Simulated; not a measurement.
Computed results, one entry a study.

### Random alloy of the diamond Si-C (dilute carbon) line, x = 0.0625 (64 atoms): cost and accuracy of settings

The cell holds 64 atoms: 4 C and 60 Si. Cell: a = 10.699 Å, b = 10.699 Å, c = 10.699 Å, α = 90.0°, β = 90.0°, γ = 90.0°. It derives from Si (diamond Si-C (dilute carbon)) and C, repeated 2×2×2. diamond Si-C (dilute carbon): 64 atoms, 4 of 64 Si sites given to C at random, cell and internal coordinates interpolated linearly between the end members (Vegard's rule); not relaxed, displaced by a Gaussian of 0.02 A. Lattice constants are starting values near those of PBE.

| Item | Value |
| --- | --- |
| method | Kohn-Sham DFT, PBE, PAW (set soft_2), plane waves (and 7 further levels or steps) |
| program | unnamed code |
| settings of one run | cutoff 420 eV, 1×1×1 k-mesh, fixed occupations, threads 4, repeats 1×1×1, PAW set soft 2 |
| cost | 9 runs, 9.6 min in all on 4 threads of Arm Neoverse V2, shared host (the runs of this entry) |
| notes | One k-point samples the zone, so gaps and level spacings can miss the band edges. The geometry was built by rule, was displaced at random and isn’t relaxed at this level: its force components are 0.79 eV/Å r.m.s. The host structure and its lattice constant were typed by rule, without a check against the phase diagram. |
| free energy per atom | -611.4239 eV/atom |
| density | 2.35 g/cm³ |
| pressure | 2.82 GPa |
| r.m.s. force component | 0.7923 eV/Å |
| spacing of highest filled and lowest empty level | 0.3223 eV |
| wall time of the 9 DFT runs | 9.6 min |

No finished run tests a higher cutoff or a denser k-mesh on its own, so convergence there is open. Of the numerical variants, support functions low (0.032 %) and support functions medium (0.032 %) stay within 1 % of the reference. Dispersion D3(BJ)+ATM (8.1 %) is in doubt, since the dispersion model switches parameters near this geometry. Among the changes of functional, dispersion, potentials or spin set against this reference that can be judged, functional PBE0 moves the forces most, by 66 meV/Å r.m.s. (8.4 %). Left aside here: spin polarised (0.009 meV/Å) and dispersion D3(BJ)+ATM (64 meV/Å).

[Hosts, paths, dates, database ids (printed as entryN), source tags and the programs' standing remarks are cut or masked in the printed files.]
